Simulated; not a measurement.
# Ti2NCl2 MXene bilayer (AA) in a perpendicular field, part 2 of 3

Aim: how the Ti2NCl2 MXene bilayer (AA) screens a field along its normal, and what the field does to its bands. A positive field points along +c.

Plane-wave DFT, PBE-D3(BJ), built-in PAW.

So far. Step 2 (Relaxing the slab): The lattice constant a goes from 3.029 to 3.199 Å.

### Step 3. Atoms held, field 0

A sawtooth potential applies the field, turning back in the middle of the vacuum. With the dipole correction the typed value is the field outside the slab. The induced dipole is small, so the SCF threshold is tight.

The cell differs from the one that the last finished run ended in (c 53.403 → 31.815 Å).

The input, input.yaml:

```yaml
crystal:
  lattice:
    - [3.1992349281, 0.0, 0.0]
    - [-1.5996174641, 2.7706187204, 0.0]
    - [0.0, 0.0, 31.8148833425]
  atoms:
    - { symbol: Cl, position: [0.3333333333, 0.6666666667, 0.2828864687] }
    - { symbol: Ti, position: [0.6666666667, 0.3333333333, 0.3356752377] }
    - { symbol: "N", position: [0.0, 0.0, 0.3675951895] }
    - { symbol: Ti, position: [0.3333333333, 0.6666666667, 0.3995720007] }
    - { symbol: Cl, position: [0.6666666667, 0.3333333333, 0.4521348918] }
    - { symbol: Cl, position: [0.3333333333, 0.6666666667, 0.5478651082] }
    - { symbol: Ti, position: [0.6666666667, 0.3333333333, 0.6004279993] }
    - { symbol: "N", position: [0.0, 0.0, 0.6324048105] }
    - { symbol: Ti, position: [0.3333333333, 0.6666666667, 0.6643247623] }
    - { symbol: Cl, position: [0.6666666667, 0.3333333333, 0.7171135313] }
kpoints:
  mp_grid: { grid: [18, 18, 1] }
  band_path:
    path: [[0, 0, 0], [0.5, 0, 0], [0.33333333, 0.33333333, 0], [0, 0, 0]]
    npoints: 16
hamiltonian:
  xc: pbe
  dispersion: d3bj
scf:
  occupations: { method: fermi_dirac, width: 0.02585 }
  convergence: { dr2_threshold: 1.0e-10 }
efield:
  axis: 3
  dipole_correction: true
  ramp_position: 0.97
  ramp_width: 0.06
  amplitude: 0
output:
  dos: { projected: true, e_range: [-6, 5] }
  bader: true
  write_potential: true
  write_density: true
  volumetric_format: npy
  elf: true
```

Launch:

```sh
$ dft run input.yaml --threads 4 --pin off --max-ram 6144MiB --backend cpu --events-out ev --progress --plain --runs-dir out
```

Numbers of over 12 decimals in the logs are rounded to 6 here.

The program printed:

```text
[...]
Crystal: 10 atoms, lattice volume = 282.003 Å³
Basis set: ecut = 420 eV, 5567 PW (Γ)
Bands: 53, of which v1, the nominal top of the filled ones, is band 43 counted from 1 (42 counted from 0)
Symmetry: 6 space group operations
k-points: 37 of 324 (time reversal used)
[...]
SCF iter   1: F=—  HF=-15104.622768 eV  |F-HF|=—  |Δ(HF+E_count)|=         —  Δρ=5.06e-3  dr2=4.32e-1  ethr=1.77e-3  p=0.000 e·Å  D=1.18e-13 V/Å  ΔV_dip=-0.00 eV  dr2_dipole=6.88e-6  V_vac-E_F(+/−)=5.53/5.53 eV  ⟨swp⟩=7.0  Hψ=8457  notcnv=0  defer=11
efield: sawtooth ramp at fractional position 0.9700 (set: `efield.ramp_position`, or a place that a band, a saddle search or an elastic batch's reference lends), width 0.0600; the density the first Hamiltonian is built on has a dipole p = 0.000 e·Å; the dipole correction subtracts the counter field D = 1.18e-13 V/Å, which shifts the + side's vacuum level by -0.00 eV against the − side's; the planar-averaged density in the ramp window peaks in size at 8.4e-6 e/Å³
[...]
SCF iter   2: F=—  HF=-15104.599995 eV  |F-HF|=—  |Δ(HF+E_count)|=   2.28e-2  Δρ=5.71e-3  dr2=1.90e-1  ethr=5.02e-4  p=0.000 e·Å  D=3.30e-5 V/Å  ΔV_dip=-0.00 eV  dr2_dipole=1.14e-5  V_vac-E_F(+/−)=3.87/3.87 eV  ⟨swp⟩=3.0  Hψ=3482  notcnv=0  defer=96
[...]
SCF iter  10: F=-15104.556219 eV  HF=-15104.556219 eV  |F-HF|=1.00e-10  |Δ(HF+E_count)|=  5.60e-10  Δρ=1.17e-7  dr2=5.10e-11  ethr=1.00e-12  p=0.000 e·Å  D=2.64e-9 V/Å  ΔV_dip=-0.00 eV  dr2_dipole=7.23e-16  V_vac-E_F(+/−)=4.28/4.28 eV  ⟨swp⟩=12.3  Hψ=6423  notcnv=0
SCF 1 converged in 10 iterations: F = -15104.556219 eV  dr2 = 5.10e-11
[...]
NSCF: frozen V_eff on 49 k-points
efield: sawtooth ramp at fractional position 0.9700 (kept from the solve that this one continues, or follows in the run), width 0.0600; the density the first Hamiltonian is built on has a dipole p = 0.000 e·Å; the dipole correction subtracts the counter field D = 2.64e-9 V/Å, which shifts the + side's vacuum level by -0.00 eV against the − side's; the planar-averaged density in the ramp window peaks in size at 3.4e-6 e/Å³
[...]
SCF converged after 10 iterations
Free energy (F): -15104.556219 eV
[...]
Internal energy: -15104.546280 eV  (E = F + TS)
E sigma→0 (E₀):  -15104.551250 eV
Entropy (-TS):   -0.009940 eV (-0.994 meV/atom)
Fermi energy:    3.993372 eV
Dipole field:    D = 0.000000 V/Å  (p = 0.000000 e·Å, saw-weighted, corrected)
Work function:   Φ+ = 4.2755 eV   Φ− = 4.2755 eV
Levels:          The Fermi level and band energies are counted from a zero that moves with the ramp; work functions are not
[...]
--- Band table (eV; the first three rows and the last of 37) ---
  k-point 0: bands = [... 39 lower, 1.0703, 3.2507, 3.2507, 3.2519, 3.2519, 4.3993, 4.4185, 5.2052, ... 6 higher]
  k-point 1: bands = [... 39 lower, 1.0044, 3.2177, 3.2199, 3.3140, 3.3164, 4.3986, 4.4210, 5.1214, ... 6 higher]
  k-point 2: bands = [... 39 lower, 0.8376, 3.0892, 3.0973, 3.4818, 3.4859, 4.3985, 4.4285, 5.0004, ... 6 higher]
  k-point 36: bands = [... 39 lower, -0.5438, 3.9379, 3.9379, 3.9475, 3.9520, 3.9520, 4.0294, 5.7820, ... 6 higher]
--- Bader charges: 10 sites ---
  site symbol  charge [e]  shift [e]
     0     Cl     -0.6586     0.0002
     1     Ti      1.5675     0.0000
     2      N     -1.8154     0.0005
     3     Ti      1.5655     0.0000
     4     Cl     -0.6589     0.0002
     5     Cl     -0.6589     0.0002
     6     Ti      1.5655     0.0000
     7      N     -1.8154     0.0005
     8     Ti      1.5675     0.0000
     9     Cl     -0.6586     0.0002
  estimated error of the sums over rays = 7.2e-4 e
```

Wall time 48 s (4 threads of Arm Neoverse V2, shared host); peak memory 1 GiB; 3.2 min of CPU time.

This step gave:

* energy at zero smearing: -15104.5512 eV
* work function, upper face: 4.276 eV
* dipole along the normal: 5.16e-8 e·Å

Running mean over a fixed 2.5 Å (it still follows the layers) of the planar mean; the ramp of the sawtooth is left out. Table of electron's electrostatic potential energy less the Fermi level by z:

| z (Å) | electron's electrostatic potential energy less the Fermi level (eV) |
| --- | --- |
| 3.5 | 4.28 |
| 4.0 | 4.28 |
| 4.5 | 4.28 |
| 5.0 | 4.27 |
| 5.5 | 4.27 |
| 6.0 | 4.26 |
| 6.5 | 4.19 |
| 7.0 | 3.81 |
| 7.5 | 2.13 |
| 8.0 | -0.590 |
| 8.5 | -2.76 |
| 9.0 | -4.82 |
| 9.5 | -7.44 |
| 10.0 | -8.80 |
| 10.5 | -9.12 |
| 11.0 | -9.96 |
| 11.5 | -10.9 |
| 12.0 | -10.8 |
| 12.5 | -9.72 |
| 13.0 | -9.09 |
| 13.5 | -8.70 |
| 14.0 | -6.96 |
| 14.5 | -4.35 |
| 15.0 | -2.51 |
| 15.5 | -0.620 |
| 16.0 | 0.0933 |
| 16.5 | -1.32 |
| 17.0 | -3.13 |
| 17.5 | -5.27 |
| 18.0 | -7.82 |
| 18.5 | -8.92 |
| 19.0 | -9.22 |
| 19.5 | -10.1 |
| 20.0 | -11.0 |
| 20.5 | -10.6 |
| 21.0 | -9.55 |
| 21.5 | -9.01 |
| 22.0 | -8.51 |
| 22.5 | -6.51 |
| 23.0 | -3.95 |
| 23.5 | -2.07 |
| 24.0 | 0.424 |
| 24.5 | 2.94 |
| 25.0 | 4.03 |
| 25.5 | 4.23 |
| 26.0 | 4.27 |
| 26.5 | 4.27 |
| 27.0 | 4.28 |
| 27.5 | 4.28 |
| 28.0 | 4.28 |
| 28.5 | 4.28 |

The density of states has structure finer than the step of the table below, so its rows give means over 0.2 eV, whole bins alone (the curve runs from -6 to 1.25 eV). Peaks (eV: height): -5.53: 15.4, -5.34: 32.3, -4.84: 15.8, -4.57: 35.3, -1.23: 5.48, 1.17: 16.7.

Table of density of states by energy, zero at the Fermi level; means over each step:

| energy (eV) | density of states (states/eV a cell) |
| --- | --- |
| -5.8 | 6.70 |
| -5.6 | 11.3 |
| -5.4 | 15.8 |
| -5.2 | 9.69 |
| -5.0 | 10.1 |
| -4.8 | 11.5 |
| -4.6 | 17.1 |
| -4.4 | 11.2 |
| -4.2 | 9.34 |
| -4.0 | 7.43 |
| -3.8 | 4.77 |
| -3.6 | 3.62 |
| -3.4 | 1.46 |
| -3.2 | 1.11 |
| -3.0 | 0.621 |
| -2.8 | 0 |
| -2.6 | 0 |
| -2.4 | 0 |
| -2.2 | 0.499 |
| -2.0 | 2.01 |
| -1.8 | 2.27 |
| -1.6 | 2.57 |
| -1.4 | 3.16 |
| -1.2 | 4.28 |
| -1.0 | 2.66 |
| -0.8 | 1.88 |
| -0.6 | 1.64 |
| -0.4 | 3.84 |
| -0.2 | 3.71 |
| 0.0 | 3.32 |
| 0.2 | 2.57 |
| 0.4 | 4.47 |
| 0.6 | 4.79 |
| 0.8 | 4.42 |
| 1.0 | 7.31 |

Projected DOS per atom over height of the atomic layer and energy from the Fermi level. Layers: Cl Ti N Ti Cl Cl Ti N Ti Cl from below.

Ten even steps from '_' (0.00 states/eV) to '@' (2.08 states/eV), each cell a mean:
```
__@@..@@____@@..@@__
__++__==____==__++__
__++__++____++__++__
__--__--____--__--__
__==__==____==__==__
__::__::____::__::__
__::__::____::__::__
__--__--____--__--__
__::__::____::__::__
__::__::____::__::__
____________________
____________________
____________________
..________________..
::______::::______::
++__..__++++__..__++
%%..::..%%%%..::..%%
%%::@@::%%%%::@@::%%
%%::**::%%%%::**::%%
**--@@--****--@@--**
##--@@--****--@@--##
==..::..++++..::..==
```
Columns: height of the atomic layer (Å) from 9 to 22.8 (not evenly spaced); rows upwards: energy from the Fermi level (eV) from -5.96 to 1.24.

Electronic bands along the path, in eV, zero at the Fermi level:

| point | band 41 | band 42 | band 43 | band 44 | band 45 | band 46 | band 47 | band 48 |
| --- | --- | --- | --- | --- | --- | --- | --- | --- |
| Γ | -0.74 | -0.74 | -0.74 | -0.74 | 0.41 | 0.43 | 1.21 | 1.22 |
| halfway | -1.56 | -1.52 | 0.13 | 0.14 | 0.42 | 0.50 | 1.12 | 1.26 |
| M | -2.20 | -2.17 | 1.06 | 1.06 | 1.22 | 1.24 | 1.73 | 1.74 |
| halfway | -1.40 | -1.38 | 0.60 | 0.61 | 0.78 | 0.81 | 1.61 | 1.63 |
| K | -0.06 | -0.06 | -0.05 | -0.04 | -0.04 | 0.04 | 1.79 | 1.82 |
| halfway | -1.24 | -1.15 | -0.42 | -0.41 | 0.98 | 1.02 | 1.25 | 1.33 |
| Γ | -0.74 | -0.74 | -0.74 | -0.74 | 0.41 | 0.43 | 1.21 | 1.22 |

Valence density in the ca plane at fractional y = 0.333, with atoms of Ti and Cl within 0.2 Å of it. It is the smooth field of the valence electrons, not physical close to the nuclei.

Values in units of 1e0 e/Å³, 5 rows by 16 columns, each cell a mean:
```
0.3 0.2 1.0 0.9 0.1 0.1 0.2 2.4 0.8 0.2 0.5 1.3 0.3 0.0 0.0 0.0
0.3 0.2 1.2 1.2 0.1 0.0 0.3 7.2 2.3 0.2 0.8 1.1 0.6 0.0 0.0 0.0
0.3 0.2 1.0 0.9 0.1 0.1 0.3 2.6 0.8 0.2 0.5 1.3 0.3 0.0 0.0 0.0
0.5 0.4 0.2 0.2 0.0 0.3 0.4 0.2 0.4 0.4 0.2 0.2 0.1 0.0 0.0 0.0
0.5 0.3 0.2 0.1 0.0 0.3 0.4 0.2 0.4 0.4 0.2 0.2 0.1 0.0 0.0 0.0
```
Columns run along c (16.0 Å, from fractional 0.36 to 0.87 of the cell), rows up along a (3.2 Å). Atoms in or near the plane, at fractional coordinates: Cl at (0.45, 0.67), Ti at (0.60, 0.67), Cl at (0.72, 0.67).

ELF in the ca plane at fractional y = 0.333, with atoms of Ti and Cl within 0.2 Å of it. It is the smooth field of the valence electrons, not physical close to the nuclei.

Ten even steps from '0' (0.00) to '9' (0.89), each cell a mean:
```
23211589998300245421442232113899997410000000
12213797799710001115656212226987999631000000
21224884499710000026316312237863799731000000
12213798899610012115655222126988998631000000
23211489997301356521332232113799986310000000
54211135542003688862113542111245431000000000
64221011100004789873135652121011000000000000
54111146653002688852113542111356642100000000
```
Columns run along c (16.0 Å, from fractional 0.36 to 0.87 of the cell), rows up along a (3.2 Å). Atoms in or near the plane, at fractional coordinates: Cl at (0.45, 0.67), Ti at (0.60, 0.67), Cl at (0.72, 0.67).

Electrostatic potential energy in the ca plane at fractional y = 0.333, with atoms of Ti and Cl within 0.2 Å of it. With pseudopotentials it is smooth inside the atoms' cores, unlike the true potential.

Values in eV, 5 rows by 16 columns, each cell a mean:
```
  8   8   8   8   8   6   0 -23  -7   2  -4 -20   4   7   4 -13
  8   8   8   8   8   7  -5 -34 -15   4 -13 -35   0   8   4 -24
  8   8   8   8   8   6  -1 -23  -7   2  -4 -21   4   7   4 -13
  8   8   8   8   8   2   1   0   1  -5   0   4   7   6   0   2
  8   8   8   8   8   2   1   1   1  -5   0   5   7   6   0   2
```
Columns run along c (16.0 Å, from fractional 0.10 to 0.60 of the cell; values clipped at the 3rd and 97th percentile), rows up along a (3.2 Å). Atoms in or near the plane, at fractional coordinates: Ti at (0.34, 0.67), Cl at (0.45, 0.67), Ti at (0.60, 0.67).

The work function of the upper face is 4.28 eV.

### Step 4. Single point, field 0.05 V/Å

input.yaml: that of step 3 with these lines changed.

```diff
@@ -32,6 +32,4 @@
   ramp_width: 0.06
-  amplitude: 0
+  amplitude: 0.05
 output:
-  dos: { projected: true, e_range: [-6, 5] }
-  bader: true
   write_potential: true
@@ -39,2 +37 @@
   volumetric_format: npy
-  elf: true
```

The program printed:

```text
[...]
Crystal: 10 atoms, lattice volume = 282.003 Å³
Basis set: ecut = 420 eV, 5567 PW (Γ)
Bands: 53, of which v1, the nominal top of the filled ones, is band 43 counted from 1 (42 counted from 0)
Symmetry: 6 space group operations
k-points: 37 of 324 (time reversal used)
[...]
k-point 0: bands = [... 39 lower, 1.0711, 3.2506, 3.2506, 3.2520, 3.2520, 4.3992, 4.4185, 5.2050, ... 6 higher]
  k-point 1: bands = [... 39 lower, 1.0052, 3.2176, 3.2200, 3.3139, 3.3164, 4.3985, 4.4210, 5.1212, ... 6 higher]
  k-point 2: bands = [... 39 lower, 0.8383, 3.0891, 3.0973, 3.4817, 3.4860, 4.3984, 4.4285, 5.0003, ... 6 higher]
  k-point 36: bands = [... 39 lower, -0.5438, 3.9373, 3.9382, 3.9474, 3.9515, 3.9524, 4.0293, 5.7820, ... 6 higher]
[key lines of the parts left out:]
SCF converged after 13 iterations
Free energy (F): -15104.557151 eV
Fermi energy:    3.993321 eV
Dipole field:    D = 0.023907 V/Å  (p = 0.037257 e·Å, saw-weighted, corrected)
```

Run time: 36 s. Hardware: 4 threads; peak memory 0.96 GiB.

The dipole is 0.0373 e·Å.

### Step 5. Single point, field -0.05 V/Å

input.yaml: that of step 4 with these lines changed.

```diff
@@ -32,3 +32,3 @@
   ramp_width: 0.06
-  amplitude: 0.05
+  amplitude: -0.05
 output:
```

The program printed:

```text
[...]
Crystal: 10 atoms, lattice volume = 282.003 Å³
Basis set: ecut = 420 eV, 5567 PW (Γ)
Bands: 53, of which v1, the nominal top of the filled ones, is band 43 counted from 1 (42 counted from 0)
Symmetry: 6 space group operations
k-points: 37 of 324 (time reversal used)
[...]
k-point 0: bands = [... 39 lower, 1.0711, 3.2506, 3.2506, 3.2520, 3.2520, 4.3992, 4.4185, 5.2050, ... 6 higher]
  k-point 1: bands = [... 39 lower, 1.0052, 3.2176, 3.2200, 3.3139, 3.3164, 4.3985, 4.4210, 5.1212, ... 6 higher]
  k-point 2: bands = [... 39 lower, 0.8383, 3.0891, 3.0973, 3.4817, 3.4860, 4.3984, 4.4285, 5.0003, ... 6 higher]
  k-point 36: bands = [... 39 lower, -0.5438, 3.9373, 3.9382, 3.9474, 3.9515, 3.9524, 4.0293, 5.7820, ... 6 higher]
[key lines of the parts left out:]
SCF converged after 13 iterations
Free energy (F): -15104.557151 eV
Fermi energy:    3.993321 eV
Dipole field:    D = -0.023906 V/Å  (p = -0.037257 e·Å, saw-weighted, corrected)
```

Elapsed: 36 s, on 4 threads; peak memory 0.96 GiB; 2.4 min of CPU time.

The dipole is -0.0373 e·Å.

### Step 6. Atoms held, field 0.1 V/Å

input.yaml: that of step 5 with these lines changed.

```diff
@@ -32,3 +32,3 @@
   ramp_width: 0.06
-  amplitude: -0.05
+  amplitude: 0.1
 output:
```

The program printed:

```text
[...]
Crystal: 10 atoms, lattice volume = 282.003 Å³
Basis set: ecut = 420 eV, 5567 PW (Γ)
Bands: 53, of which v1, the nominal top of the filled ones, is band 43 counted from 1 (42 counted from 0)
Symmetry: 6 space group operations
k-points: 37 of 324 (time reversal used)
[...]
k-point 0: bands = [... 39 lower, 1.0735, 3.2502, 3.2502, 3.2521, 3.2521, 4.3989, 4.4185, 5.2044, ... 6 higher]
  k-point 1: bands = [... 39 lower, 1.0075, 3.2172, 3.2201, 3.3135, 3.3165, 4.3983, 4.4210, 5.1206, ... 6 higher]
  k-point 2: bands = [... 39 lower, 0.8404, 3.0888, 3.0973, 3.4814, 3.4860, 4.3981, 4.4284, 5.0000, ... 6 higher]
  k-point 36: bands = [... 39 lower, -0.5437, 3.9366, 3.9384, 3.9472, 3.9510, 3.9529, 4.0293, 5.7817, ... 6 higher]
[key lines of the parts left out:]
SCF converged after 13 iterations
Free energy (F): -15104.559945 eV
Fermi energy:    3.993172 eV
Dipole field:    D = 0.047814 V/Å  (p = 0.074515 e·Å, saw-weighted, corrected)
```

Elapsed: 37 s, on 4 threads; peak memory 0.97 GiB.

The dipole is 0.0745 e·Å.

### Step 7. Single point, field 0.2 V/Å

input.yaml: that of step 6 with these lines changed.

```diff
@@ -32,3 +32,3 @@
   ramp_width: 0.06
-  amplitude: 0.1
+  amplitude: 0.2
 output:
```

The program printed:

```text
[...]
Crystal: 10 atoms, lattice volume = 282.003 Å³
Basis set: ecut = 420 eV, 5567 PW (Γ)
Bands: 53, of which v1, the nominal top of the filled ones, is band 43 counted from 1 (42 counted from 0)
Symmetry: 6 space group operations
k-points: 37 of 324 (time reversal used)
[...]
k-point 0: bands = [... 39 lower, 1.0810, 3.2490, 3.2490, 3.2521, 3.2521, 4.3976, 4.4185, 5.2023, ... 6 higher]
  k-point 1: bands = [... 39 lower, 1.0147, 3.2159, 3.2202, 3.3124, 3.3165, 4.3971, 4.4209, 5.1185, ... 6 higher]
  k-point 2: bands = [... 39 lower, 0.8473, 3.0876, 3.0973, 3.4802, 3.4860, 4.3970, 4.4282, 4.9987, ... 6 higher]
  k-point 36: bands = [... 39 lower, -0.5435, 3.9345, 3.9381, 3.9463, 3.9500, 3.9539, 4.0289, 5.7808, ... 6 higher]
[key lines of the parts left out:]
SCF converged after 14 iterations
Free energy (F): -15104.571123 eV
Fermi energy:    3.992573 eV
Dipole field:    D = 0.095631 V/Å  (p = 0.149036 e·Å, saw-weighted, corrected)
```

Run time: 37 s. Hardware: 4 threads; peak memory 0.96 GiB.

The dipole is 0.149 e·Å.

### Step 8. Single point, field 0.3 V/Å

input.yaml: that of step 7 with these lines changed.

```diff
@@ -32,4 +32,6 @@
   ramp_width: 0.06
-  amplitude: 0.2
+  amplitude: 0.3
 output:
+  dos: { projected: true, e_range: [-6, 5] }
+  bader: true
   write_potential: true
@@ -37 +39,2 @@
   volumetric_format: npy
+  elf: true
```

The program printed:

```text
[...]
Crystal: 10 atoms, lattice volume = 282.003 Å³
Basis set: ecut = 420 eV, 5567 PW (Γ)
Bands: 53, of which v1, the nominal top of the filled ones, is band 43 counted from 1 (42 counted from 0)
Symmetry: 6 space group operations
k-points: 37 of 324 (time reversal used)
[...]
--- Bader charges: 10 sites ---
  site symbol  charge [e]  shift [e]
     0     Cl     -0.6684     0.0002
     1     Ti      1.5629     0.0000
     2      N     -1.8155     0.0005
     3     Ti      1.5653     0.0000
     4     Cl     -0.6590     0.0002
     5     Cl     -0.6589     0.0002
     6     Ti      1.5656     0.0000
     7      N     -1.8153     0.0005
     8     Ti      1.5720     0.0000
     9     Cl     -0.6487     0.0002
  estimated error of the sums over rays = 7.4e-4 e
[key lines of the parts left out:]
SCF converged after 13 iterations
Free energy (F): -15104.589753 eV
Fermi energy:    3.991567 eV
Dipole field:    D = 0.143456 V/Å  (p = 0.223568 e·Å, saw-weighted, corrected)
```

The job ended after 54 s (4 threads; peak memory 1 GiB; 3.6 min of CPU time).

The dipole is 0.224 e·Å.

(Continued in part 3 of 3.)

[Logs are printed without paths, hosts, clocks, repeated set-up lines and the standing remarks that a program may print on its own settings, such as how far it seeks lower states.]

[Hosts, paths, dates, database ids (printed as entryN), source tags and the programs' standing remarks are cut or masked in the printed files.]

[Maps of the electrostatic potential energy from the program leave out the sawtooth potential of an applied field or a dipole correction, so their vacuum need not be flat; planar profiles and work functions include it.]

[The density of states shown here was stored with 400 of the rows of the run's finer table, so its peaks can read low, often by over a quarter, or be missed, and its means over a window can be off by a tenth or more.]
